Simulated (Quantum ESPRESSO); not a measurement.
# 2H-MoSSe, 1 layer, stepped through biaxial strain, part 5 of 7

What law, if any, do the results for 2H-MoSSe, 1 layer follow against biaxial strain?

Quantum ESPRESSO 7.5; plane-wave DFT, PBE, GBRV ultrasoft pseudopotentials.

So far. Step 3 (Relaxation with pw.x, -4 %): The relaxation lowers the energy by 14 meV an atom. Step 6 (Bands along a path, -4 %): Along this path the valence top lies at K and the conduction bottom between K and Γ.

## (7) Relaxing the ions, -3 %

m1.relax.in

```
&control
  prefix = 'm1.relax'
  outdir = './out'
  pseudo_dir = './pseudo'
  nstep = 40
  forc_conv_thr = 0.0003
  calculation = 'relax'
  tstress = .true.
/
&system
  ibrav = 0
  nat = 3
  ntyp = 3
  ecutwfc = 50
  ecutrho = 250
  occupations = 'smearing'
  smearing = 'fd'
  degauss = 0.002
/
&electrons
  conv_thr = 1e-09
  mixing_beta = 0.4
  electron_maxstep = 120
  mixing_mode = 'plain'
/
&ions
/
ATOMIC_SPECIES
  Se  78.9710  se_pbe_v1.uspp.F.UPF
  Mo  95.9500  mo_pbe_v1.uspp.F.UPF
  S   32.0600  s_pbe_v1.4.uspp.F.UPF
CELL_PARAMETERS angstrom
  3.15209635487000 0.00000000000000 0.00000000000000
  -1.57604817695000 2.72979551848000 0.00000000000000
  0.00000000000000 0.00000000000000 18.39307137800000
ATOMIC_POSITIONS crystal
  Se  0.333333333300 0.666666666700 0.412568617400
  Mo  0.000000000000 0.000000000000 0.505232674400
  S   0.333333333300 0.666666666700 0.588281965000
K_POINTS automatic
  12 12 1 0 0 0
```

Run with:

```
OMP_NUM_THREADS=1 mpirun -n 4 pw.x -nk 4 -in m1.relax.in > m1.relax.out
```

Log:

```text
[banner, memory and clock lines left out]
Program PWSCF v.7.5 starts
[...]
Message from routine setup:
[...]
number of electrons       =        26.00
     number of Kohn-Sham states=           17
     kinetic-energy cutoff     =      50.0000  Ry
     charge density cutoff     =     250.0000  Ry
[...]
number of k points=    19  Fermi-Dirac smearing, width (Ry)=  0.0020
[...]
Dense  grid:    70981 G-vectors     FFT dimensions: (  30,  30, 180)
[...]
negative rho (up, down):  2.193E-03 0.000E+00
     Starting wfcs are   21 randomized atomic wfcs
[...]
negative rho (up, down):  2.262E-03 0.000E+00
[...]
estimated scf accuracy    <       0.24040897 Ry
[...]
negative rho (up, down):  2.214E-03 0.000E+00
[...]
estimated scf accuracy    <       0.66573347 Ry
[...]
negative rho (up, down):  2.221E-03 0.000E+00
[...]
estimated scf accuracy    <       0.02439817 Ry
[...]
negative rho (up, down):  2.238E-03 0.000E+00
[...]
estimated scf accuracy    <       0.01969900 Ry
[...]
negative rho (up, down):  2.246E-03 0.000E+00
[...]
estimated scf accuracy    <       0.00076257 Ry
[...]
negative rho (up, down):  2.246E-03 0.000E+00
[...]
estimated scf accuracy    <       0.00020532 Ry
[...]
negative rho (up, down):  2.246E-03 0.000E+00
[...]
estimated scf accuracy    <       0.00000785 Ry
[...]
negative rho (up, down):  2.247E-03 0.000E+00
[...]
estimated scf accuracy    <       0.00000393 Ry
[...]
negative rho (up, down):  2.247E-03 0.000E+00
[...]
estimated scf accuracy    <       0.00000054 Ry
[...]
negative rho (up, down):  2.247E-03 0.000E+00
[...]
estimated scf accuracy    <       0.00000004 Ry
[...]
negative rho (up, down):  2.247E-03 0.000E+00
[...]
estimated scf accuracy    <          5.9E-09 Ry
[...]
negative rho (up, down):  2.248E-03 0.000E+00
[...]
the Fermi energy is     0.8353 ev
!    total energy              =    -207.20456627 Ry
     estimated scf accuracy    <          4.1E-10 Ry
     smearing contrib. (-TS)   =      -0.00000000 Ry
     internal energy E=F+TS    =    -207.20456627 Ry
[...]
one-electron contribution =    -985.93065738 Ry
     hartree contribution      =     494.53620825 Ry
     xc contribution           =     -57.68596875 Ry
     ewald contribution        =     341.87585161 Ry
     convergence has been achieved in  12 iterations
     negative rho (up, down):  2.248E-03 0.000E+00
[...]
Total force =     0.035151     Total SCF correction =     0.000052
[...]
negative rho (up, down):  2.248E-03 0.000E+00
[...]
negative rho (up, down):  2.235E-03 0.000E+00
[...]
negative rho (up, down):  2.237E-03 0.000E+00
[...]
estimated scf accuracy    <       0.00008655 Ry
[...]
negative rho (up, down):  2.240E-03 0.000E+00
[...]
estimated scf accuracy    <       0.00022872 Ry
[...]
negative rho (up, down):  2.241E-03 0.000E+00
[...]
estimated scf accuracy    <       0.00001105 Ry
[...]
negative rho (up, down):  2.242E-03 0.000E+00
[...]
estimated scf accuracy    <       0.00001252 Ry
[...]
negative rho (up, down):  2.243E-03 0.000E+00
[...]
estimated scf accuracy    <       0.00000042 Ry
[...]
negative rho (up, down):  2.243E-03 0.000E+00
[...]
estimated scf accuracy    <       0.00000009 Ry
[...]
negative rho (up, down):  2.243E-03 0.000E+00
[...]
estimated scf accuracy    <          6.5E-09 Ry
[...]
negative rho (up, down):  2.243E-03 0.000E+00
[...]
estimated scf accuracy    <          1.5E-09 Ry
[...]
negative rho (up, down):  2.243E-03 0.000E+00
[...]
the Fermi energy is     0.8017 ev
!    total energy              =    -207.20555999 Ry
     estimated scf accuracy    <          1.9E-10 Ry
     smearing contrib. (-TS)   =      -0.00000000 Ry
     internal energy E=F+TS    =    -207.20555999 Ry
[...]
one-electron contribution =    -982.45432172 Ry
     hartree contribution      =     492.80827976 Ry
     xc contribution           =     -57.66456161 Ry
     ewald contribution        =     340.10504358 Ry
     convergence has been achieved in   9 iterations
     negative rho (up, down):  2.243E-03 0.000E+00
[...]
Total force =     0.021498     Total SCF correction =     0.000066
[...]
negative rho (up, down):  2.243E-03 0.000E+00
[...]
negative rho (up, down):  2.229E-03 0.000E+00
[...]
negative rho (up, down):  2.231E-03 0.000E+00
[...]
estimated scf accuracy    <       0.00009905 Ry
[...]
negative rho (up, down):  2.234E-03 0.000E+00
[...]
estimated scf accuracy    <       0.00026414 Ry
[...]
negative rho (up, down):  2.235E-03 0.000E+00
[...]
estimated scf accuracy    <       0.00001179 Ry
[...]
negative rho (up, down):  2.237E-03 0.000E+00
[...]
estimated scf accuracy    <       0.00001675 Ry
[...]
negative rho (up, down):  2.237E-03 0.000E+00
[...]
estimated scf accuracy    <       0.00000051 Ry
[...]
negative rho (up, down):  2.238E-03 0.000E+00
[...]
estimated scf accuracy    <       0.00000010 Ry
[...]
negative rho (up, down):  2.238E-03 0.000E+00
[...]
estimated scf accuracy    <          6.7E-09 Ry
[...]
negative rho (up, down):  2.238E-03 0.000E+00
[...]
estimated scf accuracy    <          1.5E-09 Ry
[...]
negative rho (up, down):  2.238E-03 0.000E+00
[...]
estimated scf accuracy    <          1.3E-10 Ry
[...]
negative rho (up, down):  2.238E-03 0.000E+00
[...]
the Fermi energy is     0.7647 ev
!    total energy              =    -207.20610581 Ry
     estimated scf accuracy    <          2.6E-11 Ry
     smearing contrib. (-TS)   =      -0.00000000 Ry
     internal energy E=F+TS    =    -207.20610581 Ry
[...]
one-electron contribution =    -978.69534194 Ry
     hartree contribution      =     490.93989645 Ry
     xc contribution           =     -57.64175910 Ry
     ewald contribution        =     338.19109878 Ry
     convergence has been achieved in  10 iterations
     negative rho (up, down):  2.238E-03 0.000E+00
[...]
Total force =     0.007288     Total SCF correction =     0.000030
[...]
negative rho (up, down):  2.238E-03 0.000E+00
[...]
negative rho (up, down):  2.230E-03 0.000E+00
[...]
negative rho (up, down):  2.232E-03 0.000E+00
[...]
estimated scf accuracy    <       0.00002642 Ry
[...]
negative rho (up, down):  2.233E-03 0.000E+00
[...]
estimated scf accuracy    <       0.00007259 Ry
[...]
negative rho (up, down):  2.234E-03 0.000E+00
[...]
estimated scf accuracy    <       0.00000301 Ry
[...]
negative rho (up, down):  2.235E-03 0.000E+00
[...]
estimated scf accuracy    <       0.00000455 Ry
[...]
negative rho (up, down):  2.235E-03 0.000E+00
[...]
estimated scf accuracy    <       0.00000014 Ry
[...]
negative rho (up, down):  2.235E-03 0.000E+00
[...]
estimated scf accuracy    <       0.00000002 Ry
[...]
negative rho (up, down):  2.235E-03 0.000E+00
[...]
estimated scf accuracy    <          1.3E-09 Ry
[...]
negative rho (up, down):  2.235E-03 0.000E+00
[...]
estimated scf accuracy    <          2.5E-10 Ry
[...]
negative rho (up, down):  2.235E-03 0.000E+00
[...]
the Fermi energy is     0.7456 ev
!    total energy              =    -207.20617881 Ry
     estimated scf accuracy    <          9.4E-12 Ry
     smearing contrib. (-TS)   =      -0.00000000 Ry
     internal energy E=F+TS    =    -207.20617881 Ry
[...]
one-electron contribution =    -976.76932050 Ry
     hartree contribution      =     489.98233139 Ry
     xc contribution           =     -57.63020894 Ry
     ewald contribution        =     337.21101925 Ry
     convergence has been achieved in   9 iterations
     negative rho (up, down):  2.235E-03 0.000E+00
[...]
Total force =     0.000228     Total SCF correction =     0.000008
[...]
negative rho (up, down):  2.235E-03 0.000E+00
[...]
```

Wall time 57 s (4 MPI ranks of Arm Neoverse V2, shared host); peak memory 0.58 GiB; 3.8 min of CPU time.

Step by step:

```csv
step,energy less that of the first step (eV),largest force (eV/Å)
1,0.0000,0.6424
2,-0.0135,0.3993
3,-0.0209,0.1370
4,-0.0219,0.0047
```

The atoms that moved most (Å):

```csv
atom,dx,dy,dz,length
Se1,0.000,0.000,-0.035,0.035
S3,0.000,0.000,0.034,0.034
```

The relaxed structure:

```
CELL_PARAMETERS angstrom
3.15210 0.00000 0.00000
-1.57605 2.72980 0.00000
0.00000 0.00000 18.39307
ATOMIC_POSITIONS crystal
Se 0.33333 0.66667 0.41066
Mo 0.00000 0.00000 0.50528
S 0.33333 0.66667 0.59014
```

The relaxation lowers the energy by 7 meV an atom.

Numbers from this step:

* free energy: -2819.1837 eV
* Fermi energy: 0.7456 eV

## (8) SCF with pw.x, -3 %

m1.scf.in

```
&control
  prefix = 'm1.scf'
  outdir = './out'
  pseudo_dir = './pseudo'
  calculation = 'scf'
  tprnfor = .true.
  tefield = .true.
  dipfield = .true.
/
&system
  ibrav = 0
  nat = 3
  ntyp = 3
  ecutwfc = 40
  ecutrho = 200
  occupations = 'smearing'
  smearing = 'fd'
  degauss = 0.002
  edir = 3
  emaxpos = 0.97
  eopreg = 0.04
  eamp = 0.0
  nbnd = 17
/
&electrons
  conv_thr = 1e-09
  mixing_beta = 0.4
  electron_maxstep = 120
  mixing_mode = 'plain'
/
ATOMIC_SPECIES
  Se  78.9710  se_pbe_v1.uspp.F.UPF
  Mo  95.9500  mo_pbe_v1.uspp.F.UPF
  S   32.0600  s_pbe_v1.4.uspp.F.UPF
CELL_PARAMETERS angstrom
  3.15209635487000 0.00000000000000 0.00000000000000
  -1.57604817695000 2.72979551848000 0.00000000000000
  0.00000000000000 0.00000000000000 18.39307137800000
ATOMIC_POSITIONS crystal
  Se  0.333333333300 0.666666666700 0.410658369100
  Mo  0.000000000000 0.000000000000 0.505283375500
  S   0.333333333300 0.666666666700 0.590141512200
K_POINTS automatic
  12 12 1 0 0 0
```

Run with:

```
OMP_NUM_THREADS=1 mpirun -n 4 pw.x -nk 4 -in m1.scf.in > m1.scf.out
```

Log:

```text
[banner, memory and clock lines left out]
Program PWSCF v.7.5 starts
[...]
number of electrons       =        26.00
     number of Kohn-Sham states=           17
     kinetic-energy cutoff     =      40.0000  Ry
     charge density cutoff     =     200.0000  Ry
[...]
number of k points=    74  Fermi-Dirac smearing, width (Ry)=  0.0020
[...]
Dense  grid:    51187 G-vectors     FFT dimensions: (  27,  27, 160)
[...]
negative rho (up, down):  2.346E-03 0.000E+00
[...]
Starting wfcs are   21 randomized atomic wfcs
[...]
negative rho (up, down):  2.419E-03 0.000E+00
[...]
estimated scf accuracy    <       0.26333833 Ry
[...]
negative rho (up, down):  2.373E-03 0.000E+00
[...]
estimated scf accuracy    <       1.32356084 Ry
[...]
negative rho (up, down):  2.371E-03 0.000E+00
[...]
estimated scf accuracy    <       0.09951859 Ry
[...]
negative rho (up, down):  2.390E-03 0.000E+00
[...]
estimated scf accuracy    <       0.01343927 Ry
[...]
negative rho (up, down):  2.409E-03 0.000E+00
[...]
estimated scf accuracy    <       0.00077745 Ry
[...]
negative rho (up, down):  2.413E-03 0.000E+00
[...]
estimated scf accuracy    <       0.00017694 Ry
[...]
negative rho (up, down):  2.415E-03 0.000E+00
[...]
estimated scf accuracy    <       0.00000769 Ry
[...]
negative rho (up, down):  2.416E-03 0.000E+00
[...]
estimated scf accuracy    <       0.00000506 Ry
[...]
negative rho (up, down):  2.418E-03 0.000E+00
[...]
estimated scf accuracy    <       0.00000153 Ry
[...]
negative rho (up, down):  2.418E-03 0.000E+00
[...]
estimated scf accuracy    <       0.00000004 Ry
[...]
negative rho (up, down):  2.418E-03 0.000E+00
[...]
Total length         33.3676 bohr
[...]
estimated scf accuracy    <          2.8E-09 Ry
[...]
negative rho (up, down):  2.419E-03 0.000E+00
[...]
Computed dipole along edir(3) :
        Dipole               -0.0703 Ry au,         -0.1788 Debye
        Dipole field         -0.0008 Ry au,
        Potential amp.        0.0552 Ry
        Total length         33.3676 bohr
[...]
the Fermi energy is     0.7509 ev
!    total energy              =    -207.20508726 Ry
     estimated scf accuracy    <          3.7E-10 Ry
     smearing contrib. (-TS)   =      -0.00000000 Ry
     internal energy E=F+TS    =    -207.20508726 Ry
[...]
one-electron contribution =    -976.75841239 Ry
     hartree contribution      =     489.97283105 Ry
     xc contribution           =     -57.63058348 Ry
     ewald contribution        =     337.21101934 Ry
     electric field correction =       0.00005822 Ry
     convergence has been achieved in  12 iterations
     negative rho (up, down):  2.419E-03 0.000E+00
[...]
Total force =     0.000324     Total SCF correction =     0.000127
[...]
```

Elapsed: 31 s, on 4 MPI ranks; peak memory 0.45 GiB; 2 min of CPU time.

Read from the output:

* free energy: -2819.1688 eV
* Fermi energy: 0.7509 eV
* dipole along the normal: -0.03723 e·Å
* valence top, on the run's zero: 0.1739 eV
* conduction bottom, on the run's zero: 1.760 eV
* gap by band count: 1.587 eV

(Continued in part 6 of 7.)

[Logs are printed without paths, hosts, clocks, repeated set-up lines and the standing remarks that a program may print on its own settings, such as how far it seeks lower states.]

[Hosts, paths, dates, database ids (printed as entryN), source tags and the programs' standing remarks are cut or masked in the printed files.]

[Maps of the electrostatic potential energy from the unnamed code leave out the sawtooth potential of an applied field or a dipole correction, so their vacuum need not be flat; planar profiles and work functions include it.]
